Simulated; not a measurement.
# The 1T-HfS2 bilayer (AA) between two gates, part 3 of 3

Aim: charge, voltage and capacitance of the 1T-HfS2 bilayer (AA) in a field-effect set-up.

Plane-wave DFT, PBE-D3(BJ), built-in PAW.

So far. Step 7 (Gated layer, added electrons 10×10¹³ per cm², start …): Against the uncharged case this takes +4.31 V.

### Step 8. Gated layer, added electrons -1×10¹³ per cm², start atoms

File input.yaml:

```yaml
crystal:
  lattice:
    - [3.6117832985, 0.0, 0.0]
    - [-1.8058916493, 3.1278960895, 0.0]
    - [0.0, 0.0, 48.1093518834]
  atoms:
    - { symbol: S, position: [0.6666666667, 0.3333333333, 0.4094837953] }
    - { symbol: Hf, position: [0.0, 0.0, 0.4397902809] }
    - { symbol: S, position: [0.3333333333, 0.6666666667, 0.4700326074] }
    - { symbol: S, position: [0.6666666667, 0.3333333333, 0.5299673926] }
    - { symbol: Hf, position: [0.0, 0.0, 0.5602097191] }
    - { symbol: S, position: [0.3333333333, 0.6666666667, 0.5905162047] }
  periodic: [true, true, false]
  symmetry: { detect: true }
total_charge: 0.011298
kpoints:
  mp_grid: { grid: [48, 48, 1] }
hamiltonian:
  xc: pbe
  dispersion: d3bj
scf:
  occupations: { method: fermi_dirac, width: 0.02585 }
  convergence: { dr2_threshold: 1.0e-10 }
output:
  forces: true
  eigenvalues: true
  write_potential: true
  write_density: true
  volumetric_format: npy
external_charges:
  - { charge: 0, barrier: 10, axis: 3, height: 31.909, sigma: 0.25 }
  - { charge: -0.005649, axis: 3, height: 33.409, sigma: 0.5 }
  - { charge: 0, barrier: 10, axis: 3, height: 16.2, sigma: 0.25 }
  - { charge: -0.005649, axis: 3, height: 14.7, sigma: 0.5 }
```

Command:

```sh
> dft run input.yaml --threads 8 --pin off --max-ram 16384MiB --backend cpu --events-out ev --progress --plain --runs-dir out
```

Numbers of over 12 decimals in the logs are rounded to 6 here.

What it wrote:

```text
[...]
Crystal: 6 atoms, lattice volume = 543.505 Å³
Basis set: ecut = 420 eV, 10481 PW (Γ), exchange–correlation on 50×50×648 points (8 copies of the dense FFT grid, shifted against one another)
Bands: 46, of which v1, the nominal top of the filled ones, is band 38 counted from 1 (37 counted from 0)
Symmetry: 6 space group operations
k-points: 217 of 2304 (time reversal used)
[...]
--- Band table (eV; the first three rows and the last of 217) ---
  k-point 0: bands = [... 34 lower, -6.7546, -6.7546, -6.6700, -6.6700, -4.6525, -4.6525, -4.6256, -4.6256, ... 4 higher]
  k-point 1: bands = [... 34 lower, -6.7896, -6.7699, -6.7075, -6.6840, -4.6469, -4.6349, -4.6188, -4.6073, ... 4 higher]
  k-point 2: bands = [... 34 lower, -6.8825, -6.8137, -6.8131, -6.7243, -4.6349, -4.6045, -4.5835, -4.5546, ... 4 higher]
  k-point 216: bands = [... 34 lower, -8.7038, -8.5108, -8.5108, -8.3821, -3.9209, -3.8133, -3.1983, -3.1983, ... 4 higher]
[key lines of the parts left out:]
SCF converged after 14 iterations
Free energy (F): -35061.958587 eV
Fermi energy:    -6.694961 eV
```

Wall time 2.4 min (8 threads of Intel Xeon at 2.70GHz, shared host); peak memory 3.8 GiB; 18 min of CPU time.

Against the uncharged case this takes -0.94 V.

### Step 9. Gated layer, added electrons -3×10¹³ per cm², start atoms

Changes to input.yaml since step 8:

```diff
@@ -14,3 +14,3 @@
   symmetry: { detect: true }
-total_charge: 0.011298
+total_charge: 0.033892
 kpoints:
@@ -31,4 +31,4 @@
   - { charge: 0, barrier: 10, axis: 3, height: 31.909, sigma: 0.25 }
-  - { charge: -0.005649, axis: 3, height: 33.409, sigma: 0.5 }
+  - { charge: -0.016946, axis: 3, height: 33.409, sigma: 0.5 }
   - { charge: 0, barrier: 10, axis: 3, height: 16.2, sigma: 0.25 }
-  - { charge: -0.005649, axis: 3, height: 14.7, sigma: 0.5 }
+  - { charge: -0.016946, axis: 3, height: 14.7, sigma: 0.5 }
```

What it wrote:

```text
[...]
Crystal: 6 atoms, lattice volume = 543.505 Å³
Basis set: ecut = 420 eV, 10481 PW (Γ), exchange–correlation on 50×50×648 points (8 copies of the dense FFT grid, shifted against one another)
Bands: 46, of which v1, the nominal top of the filled ones, is band 38 counted from 1 (37 counted from 0)
Symmetry: 6 space group operations
k-points: 217 of 2304 (time reversal used)
[...]
--- Band table (eV; the first three rows and the last of 217) ---
  k-point 0: bands = [... 34 lower, -7.4973, -7.4973, -7.4129, -7.4129, -5.3937, -5.3937, -5.3667, -5.3667, ... 4 higher]
  k-point 1: bands = [... 34 lower, -7.5321, -7.5126, -7.4502, -7.4268, -5.3880, -5.3760, -5.3599, -5.3484, ... 4 higher]
  k-point 2: bands = [... 34 lower, -7.6233, -7.5564, -7.5556, -7.4670, -5.3761, -5.3455, -5.3247, -5.2957, ... 4 higher]
  k-point 216: bands = [... 34 lower, -9.4405, -9.2444, -9.2444, -9.1227, -4.6607, -4.5530, -3.9370, -3.9370, ... 4 higher]
[key lines of the parts left out:]
SCF converged after 14 iterations
Free energy (F): -35061.799336 eV
Fermi energy:    -7.497639 eV
```

Elapsed: 2.2 min, on 8 threads; peak memory 3.8 GiB; 17 min of CPU time.

Against the uncharged case this takes -1.75 V.

### Step 10. Gated layer, added electrons -6×10¹³ per cm²

input.yaml, the sections that differ from step 9:

```yaml
total_charge: 0.067784
kpoints:
  mp_grid: { grid: [48, 48, 1] }
  band_path:
    path: [[0, 0, 0], [0.5, 0, 0], [0.33333333, 0.33333333, 0], [0, 0, 0]]
    npoints: 16
output:
  forces: true
  eigenvalues: true
  dos: { projected: true, e_range: [-3, 3], de: 0.01 }
  write_potential: true
  write_density: true
  volumetric_format: npy
  elf: true
external_charges:
  - { charge: 0, barrier: 10, axis: 3, height: 31.909, sigma: 0.25 }
  - { charge: -0.033892, axis: 3, height: 33.409, sigma: 0.5 }
  - { charge: 0, barrier: 10, axis: 3, height: 16.2, sigma: 0.25 }
  - { charge: -0.033892, axis: 3, height: 14.7, sigma: 0.5 }
# crystal, hamiltonian, scf: as in step 9
```

What it wrote:

```text
[...]
Crystal: 6 atoms, lattice volume = 543.505 Å³
Basis set: ecut = 420 eV, 10481 PW (Γ), exchange–correlation on 50×50×648 points (8 copies of the dense FFT grid, shifted against one another)
Bands: 46, of which v1, the nominal top of the filled ones, is band 38 counted from 1 (37 counted from 0)
Symmetry: 6 space group operations
k-points: 217 of 2304 (time reversal used)
[...]
--- Band table (eV; the first three rows and the last of 217) ---
  k-point 0: bands = [... 34 lower, -8.6129, -8.6129, -8.5285, -8.5285, -6.5072, -6.5072, -6.4801, -6.4801, ... 4 higher]
  k-point 1: bands = [... 34 lower, -8.6473, -8.6282, -8.5658, -8.5424, -6.5015, -6.4896, -6.4734, -6.4618, ... 4 higher]
  k-point 2: bands = [... 34 lower, -8.7357, -8.6719, -8.6708, -8.5826, -6.4896, -6.4588, -6.4383, -6.4092, ... 4 higher]
  k-point 216: bands = [... 34 lower, -10.5504, -10.3447, -10.3447, -10.2347, -5.7726, -5.6644, -5.0472, -5.0472, ... 4 higher]
[key lines of the parts left out:]
SCF converged after 14 iterations
Free energy (F): -35061.529340 eV
Fermi energy:    -8.659189 eV
```

Run time: 2.4 min. Hardware: 8 threads; peak memory 3.8 GiB.

Against the uncharged case this takes -2.91 V.

### Step 11. Gated layer, added electrons -10×10¹³ per cm²

Changes to input.yaml since step 10:

```diff
@@ -14,3 +14,3 @@
   symmetry: { detect: true }
-total_charge: 0.067784
+total_charge: 0.112972
 kpoints:
@@ -36,4 +36,4 @@
   - { charge: 0, barrier: 10, axis: 3, height: 31.909, sigma: 0.25 }
-  - { charge: -0.033892, axis: 3, height: 33.409, sigma: 0.5 }
+  - { charge: -0.056486, axis: 3, height: 33.409, sigma: 0.5 }
   - { charge: 0, barrier: 10, axis: 3, height: 16.2, sigma: 0.25 }
-  - { charge: -0.033892, axis: 3, height: 14.7, sigma: 0.5 }
+  - { charge: -0.056486, axis: 3, height: 14.7, sigma: 0.5 }
```

What it wrote:

```text
[...]
Crystal: 6 atoms, lattice volume = 543.505 Å³
Basis set: ecut = 420 eV, 10481 PW (Γ), exchange–correlation on 50×50×648 points (8 copies of the dense FFT grid, shifted against one another)
Bands: 46, of which v1, the nominal top of the filled ones, is band 38 counted from 1 (37 counted from 0)
Symmetry: 6 space group operations
k-points: 217 of 2304 (time reversal used)
[...]
k-point 0: bands = [... 34 lower, -10.1006, -10.1006, -10.0162, -10.0162, -7.9926, -7.9926, -7.9654, -7.9654, ... 4 higher]
  k-point 1: bands = [... 34 lower, -10.1344, -10.1158, -10.0534, -10.0301, -7.9869, -7.9750, -7.9586, -7.9471, ... 4 higher]
  k-point 2: bands = [... 34 lower, -10.2191, -10.1595, -10.1579, -10.0702, -7.9749, -7.9439, -7.9238, -7.8945, ... 4 higher]
  k-point 216: bands = [... 34 lower, -12.0289, -11.8109, -11.8109, -11.7173, -7.2564, -7.1476, -6.5292, -6.5292, ... 4 higher]
[key lines of the parts left out:]
SCF converged after 13 iterations
Free energy (F): -35061.113001 eV
Fermi energy:    -10.172296 eV
```

The job ended after 2.5 min (8 threads; peak memory 3.8 GiB; 20 min of CPU time).

Against the uncharged case this takes -4.42 V.

### Step 12. The series together

This step: plane-wave DFT, PBE-D3(BJ), built-in PAW; charging by gates.

The potential behind each gate is read from every run and counted from the uncharged case.

Voltage on the gate against the layer's Fermi level, from the uncharged case, mean of the two gates. The gate voltage by added electrons:

| added electrons (10¹³ per cm²) | gate voltage (V) |
| --- | --- |
| -10.00 | -4.42 |
| -6.00 | -2.91 |
| -3.00 | -1.75 |
| -1.00 | -0.944 |
| 0.00 | 0 |
| 1.00 | 0.928 |
| 3.00 | 1.70 |
| 6.00 | 2.83 |
| 10.00 | 4.31 |

Charge step over voltage step between neighbouring densities. Total capacitance against added electrons:

| added electrons (10¹³ per cm²) | total capacitance (µF/cm²) |
| --- | --- |
| -8.00 | 4.24 |
| -4.50 | 4.14 |
| -2.00 | 3.99 |
| -0.50 | 1.70 |
| 0.50 | 1.73 |
| 2.00 | 4.15 |
| 4.50 | 4.26 |
| 8.00 | 4.33 |

By hand: 10¹³ electrons per cm² are 0.001 e/Å², which by Gauss's law end a field of 0.181 V/Å. At 10×10¹³ holes per cm², shared by two gates, the field towards a gate is 0.905 V/Å, which over the 5 Å from the outer atoms would drop 4.52 V; the run needs 4.42 V.

### Step 13. Varying the input

This step: plane-wave DFT, PBE-D3(BJ), built-in PAW.

A run with a changed input: it repeats the earlier run at 1 × 10¹³ added electrons per cm² with basis.ecutwfc to 300 eV.

input.yaml, the sections that differ from step 11:

```yaml
total_charge: -0.011298
kpoints:
  mp_grid: { grid: [48, 48, 1] }
output:
  forces: true
  eigenvalues: true
  write_potential: true
  write_density: true
  volumetric_format: npy
external_charges:
  - { charge: 0, barrier: 10, axis: 3, height: 31.909, sigma: 0.25 }
  - { charge: 0.005649, axis: 3, height: 33.409, sigma: 0.5 }
  - { charge: 0, barrier: 10, axis: 3, height: 16.2, sigma: 0.25 }
  - { charge: 0.005649, axis: 3, height: 14.7, sigma: 0.5 }
basis:
  ecutwfc: "300 eV"
# crystal, hamiltonian, scf: as in step 11
```

What it wrote:

```text
Warning: basis.ecutwfc = 300 eV is below the records' recommended 420 eV, and the density's cutoff is lower with it unless basis.ecutrho_ratio is high enough to keep the records' density cutoff: compare with a run at a higher cutoff
[...]
Crystal: 6 atoms, lattice volume = 543.505 Å³
Basis set: ecut = 300 eV, 6387 PW (Γ), exchange–correlation on 48×48×576 points (8 copies of the dense FFT grid, shifted against one another)
Bands: 46, of which v1, the nominal top of the filled ones, is band 38 counted from 1 (37 counted from 0)
Symmetry: 6 space group operations
k-points: 217 of 2304 (time reversal used)
[...]
SCF iter   1: F=—  HF=-35063.624634 eV  |F-HF|=—  |Δ(HF+E_count)|=         —  Δρ=2.65e-2  dr2=6.04e0  ethr=3.10e-3  ⟨swp⟩=13.6  Hψ=65553  notcnv=0  defer=1
[...]
SCF iter  15: F=-35061.843256 eV  HF=-35061.843256 eV  |F-HF|=4.15e-10  |Δ(HF+E_count)|=   1.20e-9  Δρ=4.45e-8  dr2=4.01e-11  ethr=1.00e-12  ⟨swp⟩=24.4  Hψ=95050  notcnv=0
SCF 1 converged in 15 iterations: F = -35061.843256 eV  dr2 = 4.01e-11
[...]
SCF converged after 15 iterations
Free energy (F): -35061.843256 eV
[...]
Internal energy: -35061.842359 eV  (E = F + TS)
E sigma→0 (E₀):  -35061.842808 eV
Entropy (-TS):   -0.000897 eV (-0.150 meV/atom)
Fermi energy:    -4.831040 eV
[...]
--- Forces (eV/Å), atoms and charges each counted from 1 ---
  atom   1  S     -0.00000000     0.00000000    -0.03079186
  atom   2  Hf     0.00000000    -0.00000000     0.01914149
  atom   3  S      0.00000000    -0.00000000     0.01616156
  atom   4  S     -0.00000000     0.00000000    -0.01616320
  atom   5  Hf    -0.00000000     0.00000000    -0.01914239
  atom   6  S      0.00000000    -0.00000000     0.03078947
  external charge   1     0.00000000     0.00000000     0.00409969
  external charge   2     0.00000000     0.00000000    -0.00025283
  external charge   3     0.00000000     0.00000000    -0.00409528
  external charge   4     0.00000000     0.00000000     0.00025283
  max |Σ_I F_I| component, the external charges' with the atoms': 5.11e-7 eV/Å
--- Band table (eV; the first three rows and the last of 217) ---
  k-point 0: bands = [... 34 lower, -6.0172, -6.0172, -5.9315, -5.9315, -3.9231, -3.9231, -3.8965, -3.8965, ... 4 higher]
  k-point 1: bands = [... 34 lower, -6.0527, -6.0326, -5.9691, -5.9454, -3.9172, -3.9053, -3.8896, -3.8781, ... 4 higher]
  k-point 2: bands = [... 34 lower, -6.1473, -6.0768, -6.0754, -5.9860, -3.9050, -3.8748, -3.8536, -3.8248, ... 4 higher]
  k-point 216: bands = [... 34 lower, -7.9795, -7.7869, -7.7869, -7.6556, -3.1898, -3.0831, -2.4684, -2.4684, ... 4 higher]
```

It took 85 s on 8 threads; peak memory 2.5 GiB; 11 min of CPU time.

| quantity | this run | earlier run | difference |
| --- | --- | --- | --- |
| potential beyond the upper barrier and gate, less the barrier, from the Fermi level (eV) | 4.830 | 4.823 | 0.0064 |

Nothing in the table moves by 0.01 in its unit. The run took 15 SCF cycles against 14.

The change did no harm here.

### Step 14. The same run with other settings

An input spoilt on purpose, to show how the run answers: it repeats the earlier run at 1 × 10¹³ added electrons per cm² with crystal.lattice to [[2.88942664, -0.0, 0.0], [-1.44471332, 2.50231687, 0.0], [0.0, 0.0, 38.48748151]], and scf.max_iter set to 80.

The cell differs from the one that the last finished run ended in (a 3.612 → 2.889 Å, b 3.612 → 2.889 Å, c 48.109 → 38.487 Å).

Changes to input.yaml since step 13:

```diff
@@ -2,5 +2,5 @@
   lattice:
-    - [3.6117832985, 0.0, 0.0]
-    - [-1.8058916493, 3.1278960895, 0.0]
-    - [0.0, 0.0, 48.1093518834]
+    - [2.88942664, 0.0, 0.0]
+    - [-1.44471332, 2.50231687, 0.0]
+    - [0.0, 0.0, 38.48748151]
   atoms:
@@ -23,2 +23,3 @@
   convergence: { dr2_threshold: 1.0e-10 }
+  max_iter: 80
 output:
@@ -34,3 +35 @@
   - { charge: 0.005649, axis: 3, height: 14.7, sigma: 0.5 }
-basis:
-  ecutwfc: "300 eV"
```

What it wrote:

```text
Error: external_charges (a charge that the atoms' files do not serve) (external_charges[3], a sheet, lies 1.06 Å from atom 0 (S), within 1.32 Å plus six of its widths, and a PAW file's own terms there do not include the sheet; place the sheet farther away) — an external charge that reaches too far into the augmentation sphere of an atom on a fully relativistic file, on a PAW file that does not hold its frozen core, l [...]
```

Elapsed: 0.08 s, on 8 threads; peak memory 0.091 GiB.

The program refused the input before any cycle.

The program's message: “Error: external_charges (a charge that the atoms' files do not serve) (external_charges[3], a sheet, lies 1.06 Å from atom 0 (S), within 1.32 Å plus six of its widths, and a PAW file's own terms there …”

The fault put into the input: a lattice far too small.

### Step 15. Outcome

| Item | Value |
| --- | --- |
| gap with uncharged gates | 1.13 eV |
| gate voltage at 10×10¹³ holes per cm² | -4.42 V |
| gate voltage at 10×10¹³ electrons per cm² | +4.31 V |
| total capacitance near 8×10¹³ holes per cm² | 4.24 µF/cm² |

Putting 10×10¹³ holes per cm² on the layer takes -4.42 V on the gates; how far the Fermi level moves against the bands is taken for single layers without spin and with an even electron count alone. Between the first holes and the first electrons the voltage runs over 1.87 V: the drop across the plates for that charge, plus the way of the Fermi level through the region of the 1.13 eV gap. The zero of the voltage lies where the smearing puts the uncharged Fermi level. Plates 5 Å apart on both sides would give 3.54 µF/cm² in vacuum; the computed total runs from 1.7 to 4.33 µF/cm². A value over that of the plates means that the screening charge has its centre outside the outer atoms; a low density of states works the other way. Few carriers sample few k-points, so the slopes at the lowest densities depend on the mesh and on the temperature. The gates are charged sheets behind model barriers, not atoms. Spin-orbit coupling is left out, which matters for the bands of elements this heavy.

[Logs are printed without paths, hosts, clocks, repeated set-up lines and the standing remarks that a program may print on its own settings, such as how far it seeks lower states.]

[Hosts, paths, dates, database ids (printed as entryN), source tags and the programs' standing remarks are cut or masked in the printed files.]

[Maps of the electrostatic potential energy from the program leave out the sawtooth potential of an applied field or a dipole correction, so their vacuum need not be flat; planar profiles and work functions include it.]
